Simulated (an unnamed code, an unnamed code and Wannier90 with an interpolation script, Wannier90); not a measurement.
# Settings in Wannier-interpolated G0W0: CsGeCl3 (R3m), part 2 of 3

How do the Wannier model and the GW settings move the interpolated bands of CsGeCl3 (R3m)?

Wannier90 4.0.3; maximally localised Wannier functions from the overlaps of LDA states (plane waves, PAW). Known limits of the many-body steps: not at the basis limit; no spin-orbit coupling; coarse k mesh.

So far: The starting structure; Wannier model on 8×8×8, by Wannier90.

## (4) Wannier model on 8×8×8, by Wannier90

Localised functions give a small Hamiltonian that interpolates between mesh points at no cost.

Contents of w.win:

```
num_iter = 1200
conv_tol = 1.0e-8
conv_window = 5
dis_num_iter = 4000
dis_conv_tol = 1.0e-8
dis_mix_ratio = 0.7
write_hr = true
use_ws_distance = false
num_print_cycles = 50
! dft wannier90 interface
! projections by site (counted from 0) and shell: 2 3P, 3 3P, 4 3P, 0 5P, 1 4S, 1 4P
! states of the run's bands (counted from 1): 1-31
num_bands = 31
num_wann  = 16
dis_win_min = -5.52
dis_win_max = 9.89
dis_froz_min = -5.52
dis_froz_max = 5.93
guiding_centres = true

begin unit_cell_cart
Ang
       3.8468163907054476        2.220960478696855             3.1783005336
      -3.8468163907054476        2.220960478696855             3.1783005336
                      0.0        -4.44192095739371             3.1783005336
end unit_cell_cart

begin atoms_frac
Cs                0.99840335               0.99840335               0.99840335
Ge                0.51553315               0.51553315               0.51553315
Cl                0.49671267               0.49671267               0.94863817
Cl                0.49671267               0.94863817               0.49671267
Cl                0.94863817               0.49671267               0.49671267
end atoms_frac

mp_grid = 8 8 8

[... the mesh's points ...]
```

Command:

```console
> OMP_NUM_THREADS=1 mpirun -n 8 wannier90.x w > wannier90.x.log
```

Numbers of over 12 decimals in the logs are rounded to 6 here.

Output:

```text
[banner, memory and clock lines left out]
TEM
                                    ------

                              Lattice Vectors (Ang)
                    a_1     3.846816   2.220960   3.178301
                    a_2    -3.846816   2.220960   3.178301
                    a_3     0.000000  -4.441921   3.178301

                   Unit Cell Volume:     162.92529  (Ang^3)

                        Reciprocal-Space Vectors (Ang^-1)
                    b_1     0.816673   0.471507   0.658967
                    b_2    -0.816673   0.471507   0.658967
                    b_3     0.000000  -0.943013   0.658967

 *----------------------------------------------------------------------------*
 |   Site       Fractional Coordinate          Cartesian Coordinate (Ang)     |
 +----------------------------------------------------------------------------+
 | cs   1   0.99840   0.99840   0.99840   |   -0.00000   0.00000   9.51968    |
 | ge   1   0.51553   0.51553   0.51553   |    0.00000  -0.00000   4.91556    |
 | cl   1   0.49671   0.49671   0.94864   |   -0.00000  -2.00742   6.17246    |
 | cl   2   0.49671   0.94864   0.49671   |   -1.73847   1.00371   6.17246    |
 | cl   3   0.94864   0.49671   0.49671   |    1.73847   1.00371   6.17246    |
 *----------------------------------------------------------------------------*
                                ------------
                                K-POINT GRID
                                ------------

             Grid size =  8 x  8 x  8      Total points =  512

 *---------------------------------- MAIN ------------------------------------*
 |  Number of Wannier Functions               :                16             |
 |  Number of Objective Wannier Functions     :                16             |
[...]
Sum of centres and spreads (  0.000000,  0.000465,103.826852 )    26.70938918

    950    -0.249E-10     0.0000779968       26.7093891798      29.89  <-- CONV
        O_D=      0.0163193 O_OD=      1.6459774 O_TOT=     26.7093892 <-- SPRD
 Delta: O_D=  0.3879435E-11 O_OD= -0.2875034E-10 O_TOT= -0.2487255E-10 <-- DLTA

             <<<     Delta < 1.000E-08  over  5 iterations     >>>
             <<< Wannierisation convergence criteria satisfied >>>

 Final State
[...]
WF centre and spread   15  (  0.000011, -0.125574,  4.866349 )     3.14794949
  WF centre and spread   16  ( -0.000001,  0.660702,  4.657211 )     2.20121359
  Sum of centres and spreads (  0.000000,  0.000465,103.826852 )    26.70938855

         Spreads (Ang^2)       Omega I      =    25.047092509
        ================       Omega D      =     0.016319343
                               Omega OD     =     1.645976696
    Final Spread (Ang^2)       Omega Total  =    26.709388548

 Writing checkpoint file w.chk... done

 *---------------------------------------------------------------------------*
 |                               PLOTTING                                    |
 *---------------------------------------------------------------------------*

 All done: wannier90 exiting
```

This step gave:

```
gauge-invariant spread     : 25.05 Å²
diagonal spread            : 0.01632 Å²
off-diagonal spread        : 1.646 Å²
total spread               : 26.71 Å²
disentanglement steps      : 222
r.m.s. interpolation error : 1.87e-4 eV
r.m.s. error near the gap  : 4.96e-4 eV
```

Near the gap the model misses directly solved bands by 0.5 meV r.m.s. and by 3 meV at most in the window tested. This tests the starting bands, not the corrections carried with them.

Frozen up to 2.47 eV; above it the model need not follow the bands. Electronic bands along the path, in eV, zero at the valence-band top:

| point | band 19 | band 20 | band 21 | band 22 | band 23 | band 24 | band 25 |
| --- | --- | --- | --- | --- | --- | --- | --- |
| Γ | -2.60 | -2.50 | -2.50 | -2.31 | 5.42 | 5.65 | 5.65 |
| halfway | -2.44 | -2.44 | -2.39 | -1.67 | 3.68 | 3.68 | 3.87 |
| T | -2.23 | -2.23 | -2.16 | 0.00 | 1.97 | 1.97 | 1.98 |
| halfway | -2.23 | -2.23 | -2.16 | 0.00 | 1.97 | 1.97 | 1.99 |
| H2 | -2.23 | -2.23 | -2.16 | 0.00 | 1.97 | 1.97 | 1.99 |
| jump to H0 | -2.23 | -2.23 | -2.16 | 0.00 | 1.97 | 1.97 | 1.99 |
| halfway | -2.57 | -2.47 | -2.34 | -1.04 | 2.39 | 3.61 | 3.80 |
| L | -2.74 | -2.63 | -2.61 | -1.58 | 2.81 | 5.18 | 5.24 |
| halfway | -2.69 | -2.62 | -2.54 | -2.07 | 4.17 | 5.29 | 5.38 |
| Γ | -2.60 | -2.50 | -2.50 | -2.31 | 5.42 | 5.65 | 5.65 |
| halfway | -2.82 | -2.57 | -2.50 | -1.77 | 3.94 | 4.11 | 5.15 |
| S0 | -2.69 | -2.68 | -2.20 | -0.75 | 2.35 | 2.45 | 4.88 |
| jump to S2 | -2.69 | -2.68 | -2.20 | -0.75 | 2.35 | 2.45 | 4.88 |
| halfway | -2.69 | -2.68 | -2.20 | -0.75 | 2.35 | 2.45 | 4.88 |
| F | -2.69 | -2.68 | -2.20 | -0.75 | 2.35 | 2.45 | 4.88 |
| halfway | -2.69 | -2.57 | -2.40 | -1.85 | 3.92 | 4.01 | 5.11 |
| Γ | -2.60 | -2.50 | -2.50 | -2.31 | 5.42 | 5.65 | 5.65 |

The same for Kohn-Sham, solved directly:

| point | band 19 | band 20 | band 21 | band 22 | band 23 | band 24 | band 25 |
| --- | --- | --- | --- | --- | --- | --- | --- |
| Γ | -2.60 | -2.50 | -2.50 | -2.31 | 3.21 | 4.09 | 4.09 |
| T | -2.23 | -2.23 | -2.16 | 0.00 | 1.97 | 1.97 | 1.98 |
| H2 | -2.23 | -2.23 | -2.16 | 0.00 | 1.97 | 1.97 | 1.99 |
| H0 | -2.23 | -2.23 | -2.16 | 0.00 | 1.97 | 1.97 | 1.99 |
| L | -2.74 | -2.63 | -2.61 | -1.58 | 2.81 | 4.53 | 5.02 |
| Γ | -2.60 | -2.50 | -2.50 | -2.31 | 3.21 | 4.09 | 4.09 |
| S0 | -2.69 | -2.68 | -2.20 | -0.75 | 2.35 | 2.45 | 4.87 |
| S2 | -2.69 | -2.68 | -2.20 | -0.75 | 2.35 | 2.45 | 4.87 |
| F | -2.69 | -2.68 | -2.20 | -0.75 | 2.35 | 2.45 | 4.87 |
| Γ | -2.60 | -2.50 | -2.50 | -2.31 | 3.21 | 4.09 | 4.09 |

## (5) Wannier model on 8×8×8, by the program's own minimiser

This step: maximally localised Wannier functions, LDA, plane waves, PAW.

Contents of input.yaml:

```yaml
crystal:
  lattice:
    - [3.8468163907, 2.2209604787, 3.1783005336]
    - [-3.8468163907, 2.2209604787, 3.1783005336]
    - [0.0, -4.4419209574, 3.1783005336]
  atoms:
    - { symbol: Cs, position: [0.99840335, 0.99840335, 0.99840335] }
    - { symbol: Ge, position: [0.51553315, 0.51553315, 0.51553315] }
    - { symbol: Cl, position: [0.49671267, 0.49671267, 0.94863817] }
    - { symbol: Cl, position: [0.49671267, 0.94863817, 0.49671267] }
    - { symbol: Cl, position: [0.94863817, 0.49671267, 0.49671267] }
kpoints:
  mp_grid: { grid: [4, 4, 4] }
hamiltonian:
  xc: lda
scf:
  occupations: { method: fixed }
  n_extra_bands: 86
output:
  wannier:
    kmesh: [8, 8, 8]
    projections:
      - { species: Cl, l: p, shell: 3 }
      - { species: Cs, l: p, shell: 5 }
      - { species: Ge, l: s, shell: 4 }
      - { species: Ge, l: p, shell: 4 }
    minimise: true
    write_hr: true
    seedname: w
    conv_tol: 1.0e-06
    max_iter: 20000
    stability_check: false
    disentanglement:
      window: [-5.52, 9.89]
      frozen_window: [-5.52, 5.93]
      conv_tol: 1.0e-08
```

Command:

```console
> dft run input.yaml --threads 8 --pin off --max-ram 18432MiB --backend cpu --events-out ev --progress --plain --runs-dir out
```

Output:

```text
scf.n_extra_bands = 86 over 22 filled bands (N_el = 44.0): the run solves 108 bands
Engine: dft, aarch64-unknown-linux-gnu
Pseudopotentials: kind: paw
Pseudopotential: Cs, paw, valence charge 9, recommended cutoff 420 eV (normal), Cs.paw
Pseudopotential: Ge, paw, valence charge 14, recommended cutoff 420 eV (normal), Ge.paw
Pseudopotential: Cl, paw, valence charge 7, recommended cutoff 420 eV (normal), Cl.paw
Functional definition: SPW92
  exchange = slater_x
  correlation = pw_c
Crystal: 5 atoms, lattice volume = 162.925 Å³
Basis set: ecut = 420 eV, 3179 PW (Γ)
Bands: 108, of which v1, the nominal top of the filled ones, is band 22 counted from 1 (21 counted from 0)
Symmetry: 6 space group operations
Space group: R3m (ITA 160), of the structure as read, at distance tolerance 5.5e-5 Å
k-points: 13 of 64 (time reversal used)
Non-local potential: Cs, projectors of the file, l = 0: 3, l = 1: 2, l = 2: 2, l = 3: 2
Non-local potential: Ge, projectors of the file, l = 0: 2, l = 1: 2, l = 2: 3, l = 3: 1
Non-local potential: Cl, projectors of the file, l = 0: 2, l = 1: 2, l = 2: 2
PAW form: soft (Blöchl's): semilocal exchange-correlation on the pseudo side does not see the compensation charge
PAW frozen core: Cs, regenerated for the run's functional, and the local potential with it (the file was generated under x = pbe(κ = 0.804, μ = 0.219515), c = pbe(β = 0.066725))
PAW frozen core: Ge, regenerated for the run's functional, and the local potential with it (the file was generated under x = pbe(κ = 0.804, μ = 0.219515), c = pbe(β = 0.066725))
[...]
E_paw        = -8713.582432  (= ΣΔE_a)
  E_vpaw       = -323.198617  (= ΣTr[D̂ρ^β])
  E_aug_tail   = 0.000594  (compensation charges beyond the density's cutoff)
  E_ewald      = -2379.415687
  E_core_change = 2.750358  (= ΣΔE_core)
  E_smearing   = -0.000000  (= −TS)
  E_closure    = -0.000000  (closes the sum)
  Σ components = -12859.371998   (vs F -12859.371998, Δ=0.00e0)
--- Band table (eV; the first three rows and the last of 13) ---
  k-point 0: bands = [... 18 lower, 0.8642, 0.9692, 0.9692, 1.1569, 6.6763, 7.5518, 7.5518, 8.2678, ... 82 higher]
  k-point 1: bands = [... 18 lower, 0.7781, 0.8493, 0.9248, 1.3951, 7.2290, 7.6811, 7.9570, 8.0423, ... 82 higher]
  k-point 2: bands = [... 18 lower, 0.7224, 0.8339, 0.8542, 1.8862, 6.2703, 7.9904, 8.4823, 8.6309, ... 82 higher]
  k-point 12: bands = [... 18 lower, 1.2387, 1.2387, 1.3042, 3.4643, 5.4319, 5.4319, 5.4487, 8.5216, ... 82 higher]
Wannier search: line search 1 of at most 20000: gauge-dependent spread (as the search counts it) 3.0728571 Å², largest recent change 1.0e-1 Å² against conv_tol 1.0e-6 Å², 0 stops escaped
Wannier search: line search 100 of at most 20000: gauge-dependent spread (as the search counts it) 1.9276444 Å², largest recent change 7.2e-3 Å² against conv_tol 1.0e-6 Å², 0 stops escaped
Wannier search: line search 200 of at most 20000: gauge-dependent spread (as the search counts it) 1.6986463 Å², largest recent change 7.7e-4 Å² against conv_tol 1.0e-6 Å², 0 stops escaped
Wannier search: line search 300 of at most 20000: gauge-dependent spread (as the search counts it) 1.6676567 Å², largest recent change 1.2e-4 Å² against conv_tol 1.0e-6 Å², 0 stops escaped
Wannier search: line search 400 of at most 20000: gauge-dependent spread (as the search counts it) 1.6629473 Å², largest recent change 1.7e-5 Å² against conv_tol 1.0e-6 Å², 0 stops escaped
Wannier search: line search 500 of at most 20000: gauge-dependent spread (as the search counts it) 1.6622614 Å², largest recent change 2.6e-6 Å² against conv_tol 1.0e-6 Å², 0 stops escaped
[key lines of the parts left out:]
SCF converged after 6 iterations
Free energy (F): -12859.371998 eV
Fermi energy:    3.464347 eV
```

It took 38 s on 8 threads; peak memory 3.9 GiB.

This step gave:

| Quantity | Value |
| --- | --- |
| gauge-invariant spread | 25.05 Å² |
| diagonal spread | 0.01632 Å² |
| off-diagonal spread | 1.646 Å² |
| total spread | 26.71 Å² |
| least projectability | 0.5761 |
| localisation steps | 551 |
| disentanglement steps | 220 |
| r.m.s. interpolation error | 1.87e-4 eV |
| r.m.s. error near the gap | 4.95e-4 eV |

Near the gap the model misses directly solved bands by 0.5 meV r.m.s. and by 3 meV at most in the window tested. This tests the starting bands, not the corrections carried with them.

Frozen up to 2.47 eV; above it the model need not follow the bands. Electronic bands along the path, in eV, zero at the valence-band top; v1 is the highest filled band, c1 the lowest empty one:

| point | v4 | v3 | v2 | v1 | c1 | c2 | c3 |
| --- | --- | --- | --- | --- | --- | --- | --- |
| Γ | -2.60 | -2.50 | -2.50 | -2.31 | 5.42 | 5.65 | 5.65 |
| halfway | -2.44 | -2.44 | -2.39 | -1.67 | 3.68 | 3.68 | 3.87 |
| T | -2.23 | -2.23 | -2.16 | 0.00 | 1.97 | 1.97 | 1.98 |
| halfway | -2.23 | -2.23 | -2.16 | 0.00 | 1.97 | 1.97 | 1.99 |
| H2 | -2.23 | -2.23 | -2.16 | 0.00 | 1.97 | 1.97 | 1.99 |
| jump to H0 | -2.23 | -2.23 | -2.16 | 0.00 | 1.97 | 1.97 | 1.99 |
| halfway | -2.57 | -2.47 | -2.34 | -1.04 | 2.39 | 3.61 | 3.80 |
| L | -2.74 | -2.63 | -2.61 | -1.58 | 2.81 | 5.18 | 5.24 |
| halfway | -2.69 | -2.62 | -2.54 | -2.07 | 4.17 | 5.29 | 5.38 |
| Γ | -2.60 | -2.50 | -2.50 | -2.31 | 5.42 | 5.65 | 5.65 |
| halfway | -2.82 | -2.57 | -2.50 | -1.77 | 3.94 | 4.11 | 5.15 |
| S0 | -2.69 | -2.68 | -2.20 | -0.75 | 2.35 | 2.45 | 4.88 |
| jump to S2 | -2.69 | -2.68 | -2.20 | -0.75 | 2.35 | 2.45 | 4.88 |
| halfway | -2.69 | -2.68 | -2.20 | -0.75 | 2.35 | 2.45 | 4.88 |
| F | -2.69 | -2.68 | -2.20 | -0.75 | 2.35 | 2.45 | 4.88 |
| halfway | -2.69 | -2.57 | -2.40 | -1.85 | 3.92 | 4.01 | 5.11 |
| Γ | -2.60 | -2.50 | -2.50 | -2.31 | 5.42 | 5.65 | 5.65 |

The same for Kohn-Sham, solved directly:

| point | v4 | v3 | v2 | v1 | c1 | c2 | c3 |
| --- | --- | --- | --- | --- | --- | --- | --- |
| Γ | -2.60 | -2.50 | -2.50 | -2.31 | 3.21 | 4.09 | 4.09 |
| T | -2.23 | -2.23 | -2.16 | 0.00 | 1.97 | 1.97 | 1.98 |
| H2 | -2.23 | -2.23 | -2.16 | 0.00 | 1.97 | 1.97 | 1.99 |
| H0 | -2.23 | -2.23 | -2.16 | 0.00 | 1.97 | 1.97 | 1.99 |
| L | -2.74 | -2.63 | -2.61 | -1.58 | 2.81 | 4.53 | 5.02 |
| Γ | -2.60 | -2.50 | -2.50 | -2.31 | 3.21 | 4.09 | 4.09 |
| S0 | -2.69 | -2.68 | -2.20 | -0.75 | 2.35 | 2.45 | 4.87 |
| S2 | -2.69 | -2.68 | -2.20 | -0.75 | 2.35 | 2.45 | 4.87 |
| F | -2.69 | -2.68 | -2.20 | -0.75 | 2.35 | 2.45 | 4.87 |
| Γ | -2.60 | -2.50 | -2.50 | -2.31 | 3.21 | 4.09 | 4.09 |

## (6) Wannier model on 4×4×4, by Wannier90

This step: maximally localised Wannier functions from the overlaps of LDA states (plane waves, PAW).

Edit w.win of step 4 so:

```diff
@@ -35,3 +35,3 @@
 
-mp_grid = 8 8 8
+mp_grid = 4 4 4
```

Command:

```console
> OMP_NUM_THREADS=1 mpirun -n 8 wannier90.x w > wannier90.x.log
```

Output:

```text
[banner, memory and clock lines left out]
TEM
                                    ------

                              Lattice Vectors (Ang)
                    a_1     3.846816   2.220960   3.178301
                    a_2    -3.846816   2.220960   3.178301
                    a_3     0.000000  -4.441921   3.178301

                   Unit Cell Volume:     162.92529  (Ang^3)

                        Reciprocal-Space Vectors (Ang^-1)
                    b_1     0.816673   0.471507   0.658967
                    b_2    -0.816673   0.471507   0.658967
                    b_3     0.000000  -0.943013   0.658967

 *----------------------------------------------------------------------------*
 |   Site       Fractional Coordinate          Cartesian Coordinate (Ang)     |
 +----------------------------------------------------------------------------+
 | cs   1   0.99840   0.99840   0.99840   |   -0.00000   0.00000   9.51968    |
 | ge   1   0.51553   0.51553   0.51553   |    0.00000  -0.00000   4.91556    |
 | cl   1   0.49671   0.49671   0.94864   |   -0.00000  -2.00742   6.17246    |
 | cl   2   0.49671   0.94864   0.49671   |   -1.73847   1.00371   6.17246    |
 | cl   3   0.94864   0.49671   0.49671   |    1.73847   1.00371   6.17246    |
 *----------------------------------------------------------------------------*
                                ------------
                                K-POINT GRID
                                ------------

             Grid size =  4 x  4 x  4      Total points =   64

 *---------------------------------- MAIN ------------------------------------*
 |  Number of Wannier Functions               :                16             |
 |  Number of Objective Wannier Functions     :                16             |
[...]
Delta: O_D=  0.2489261E-05 O_OD= -0.6934516E-05 O_TOT= -0.4445255E-05 <-- DLTA
 Cycle:   1200
[...]
Sum of centres and spreads (  0.000000,  0.000182,103.807005 )    24.84665787

   1200    -0.462E-05     0.0030179254       24.8466578707       4.66  <-- CONV
        O_D=      0.0127233 O_OD=      1.3180865 O_TOT=     24.8466579 <-- SPRD
 Delta: O_D=  0.1302849E-05 O_OD= -0.5920197E-05 O_TOT= -0.4617348E-05 <-- DLTA
 Final State
[...]
WF centre and spread   15  ( -0.556752, -0.321429,  4.683017 )     2.11245618
  WF centre and spread   16  ( -0.000000,  0.642930,  4.682980 )     2.11220526
  Sum of centres and spreads (  0.000000,  0.000182,103.807005 )    24.84665787

         Spreads (Ang^2)       Omega I      =    23.515848144
        ================       Omega D      =     0.012723262
                               Omega OD     =     1.318086464
    Final Spread (Ang^2)       Omega Total  =    24.846657871

 Writing checkpoint file w.chk... done

 *---------------------------------------------------------------------------*
 |                               PLOTTING                                    |
 *---------------------------------------------------------------------------*

 All done: wannier90 exiting
```

Frozen up to 2.47 eV; above it the model need not follow the bands. Electronic bands along the path, in eV, zero at the valence-band top; v1 is the highest filled band, c1 the lowest empty one:

| point | v4 | v3 | v2 | v1 | c1 | c2 | c3 |
| --- | --- | --- | --- | --- | --- | --- | --- |
| Γ | -2.60 | -2.50 | -2.50 | -2.31 | 5.44 | 5.67 | 5.67 |
| halfway | -2.44 | -2.44 | -2.39 | -1.67 | 3.70 | 3.70 | 3.87 |
| T | -2.23 | -2.23 | -2.16 | 0.00 | 1.97 | 1.97 | 1.98 |
| halfway | -2.23 | -2.23 | -2.16 | 0.00 | 1.97 | 1.97 | 1.99 |
| H2 | -2.23 | -2.23 | -2.16 | 0.00 | 1.97 | 1.97 | 1.99 |
| jump to H0 | -2.23 | -2.23 | -2.16 | 0.00 | 1.97 | 1.97 | 1.99 |
| halfway | -2.57 | -2.47 | -2.34 | -1.04 | 2.39 | 3.62 | 3.82 |
| L | -2.74 | -2.63 | -2.61 | -1.58 | 2.81 | 5.18 | 5.24 |
| halfway | -2.69 | -2.62 | -2.54 | -2.07 | 4.17 | 5.31 | 5.43 |
| Γ | -2.60 | -2.50 | -2.50 | -2.31 | 5.44 | 5.67 | 5.67 |
| halfway | -2.82 | -2.57 | -2.50 | -1.77 | 3.94 | 4.11 | 5.17 |
| S0 | -2.69 | -2.68 | -2.20 | -0.75 | 2.35 | 2.45 | 4.89 |
| jump to S2 | -2.69 | -2.68 | -2.20 | -0.75 | 2.35 | 2.45 | 4.89 |
| halfway | -2.69 | -2.68 | -2.20 | -0.75 | 2.35 | 2.45 | 4.89 |
| F | -2.69 | -2.68 | -2.20 | -0.75 | 2.35 | 2.45 | 4.89 |
| halfway | -2.69 | -2.57 | -2.40 | -1.85 | 3.92 | 4.02 | 5.13 |
| Γ | -2.60 | -2.50 | -2.50 | -2.31 | 5.44 | 5.67 | 5.67 |

The same for Kohn-Sham, solved directly:

(Unchanged from step 5.)

The loop ended before it converged.

(Continued in part 3 of 3.)

[Paths, hosts, dates, memory and timing lines, banners, echoed tables and standing remarks are left out of the program output.]

[Logs are printed without paths, hosts, clocks, repeated set-up lines and the standing remarks that a program may print on its own settings, such as how far it seeks lower states.]

[Runs of the session that timed out or met a known fault of the program may be left out.]

[Hosts, paths, dates, database ids (printed as entryN), source tags and the programs' standing remarks are cut or masked in the printed files.]
